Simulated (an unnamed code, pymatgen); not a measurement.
**Indexing a powder pattern**

A single-phase powder gives the lines below with Cu Kα (mean) X-rays, λ = 1.54184 Å. It contains Sr, Ni and Ti. Its calculated density is 5.19 g/cm³.

The pattern is calculated, not measured: kinematic powder X-ray diffraction, neutral independent atoms without anomalous dispersion, Lorentz-polarisation factor of an unpolarised beam without monochromator (pymatgen; isotropic B of 1.39 Å² (Sr), 1.65 Å² (Ni) and 1.62 Å² (Ti)). Listed are lines of intensity 0.1 or more between 0° and 80°, the first 20.

```csv
2θ (°),d (Å),I
17.930,4.9471,24.9
22.061,4.0293,10.4
28.615,3.1195,6.9
33.937,2.6415,96.7
33.974,2.6387,100.0
36.319,2.4736,13.5
40.912,2.2058,80.6
44.997,2.0147,6.5
46.875,1.9382,12.0
46.961,1.9349,3.0
50.551,1.8055,4.7
54.171,1.6931,40.4
55.743,1.6490,0.3
55.844,1.6463,13.1
59.241,1.5598,21.5
62.428,1.4876,1.7
63.848,1.4579,30.5
64.010,1.4546,0.6
66.977,1.3972,3.6
67.090,1.3951,0.9
```

Q: What are the crystal system, the lattice parameters and the possible space groups?

The lines index on tetragonal axes, where 1/d² = (h² + k²)/a² + l²/c². Least squares over the listed lines gives 1/a² = 0.051380 and 1/c² = 0.010215 Å⁻².

```
2θ (°)  1/d² obs  hkl  1/d² calc
17.930   0.04086  002    0.04086
22.061   0.06160  101    0.06159
28.615   0.10276  110    0.10276
33.937   0.14331  103    0.14331
33.974   0.14362  112    0.14362
36.319   0.16344  004    0.16344
40.912   0.20552  200    0.20552
44.997   0.24638  202    0.24638
46.875   0.26619  114    0.26620
46.961   0.26712  211    0.26711
50.551   0.30675  105    0.30675
54.171   0.34883  213    0.34883
55.743   0.36773  006    0.36773
55.844   0.36895  204    0.36895
59.241   0.41104  220    0.41104
62.428   0.45189  222    0.45190
63.848   0.47049  116    0.47049
64.010   0.47263  301    0.47263
66.977   0.51227  215    0.51227
67.090   0.51380  310    0.51380
```

Cell: a = 4.4117 Å, c = 9.8943 Å; volume 192.6 Å³.

All indices obey h+k+l=2n, so the lattice is body-centred (I). The space group sets no further condition on zones or rows. Absences alone leave I4, I-4, I4/m, I422, I4mm, I-4m2, I-42m and I4/mmm; intensities must choose among them.

The cell's mass is ρV/1.6605 = 601 u, which 2 × SrTi2Ni2 (300.74 u each) matches.

The pattern was computed from this structure, SrTi2Ni2, I4/mmm (no. 139):

| site | atom | x | y | z |
| --- | --- | --- | --- | --- |
| 2a | Sr | 0 | 0 | 0 |
| 4d | Ni | 1/2 | 0 | 1/4 |
| 4e | Ti | 1/2 | 1/2 | 0.1547 |

The structure is made up (other elements in a known structure type) and was relaxed with DFT (PBEsol) in that symmetry; it need not be stable.

Run times and hardware (SrTi2Ni2), all on 4 threads of Arm Neoverse N1, shared host:

| program | run | level | atoms | k-mesh | cutoff | wall time |
| --- | --- | --- | --- | --- | --- | --- |
| pymatgen | X-ray powder pattern | – | – | – | – | 2.1 s |
| unnamed code | cell relaxation | PBEsol, spin-polarised | 5 | 9×9×9 | 420 eV | 3.3 min |

[Logs are printed without paths, hosts, clocks, repeated set-up lines and the standing remarks that a program may print on its own settings, such as how far it seeks lower states.]

[A formula made up here can match a known compound.]
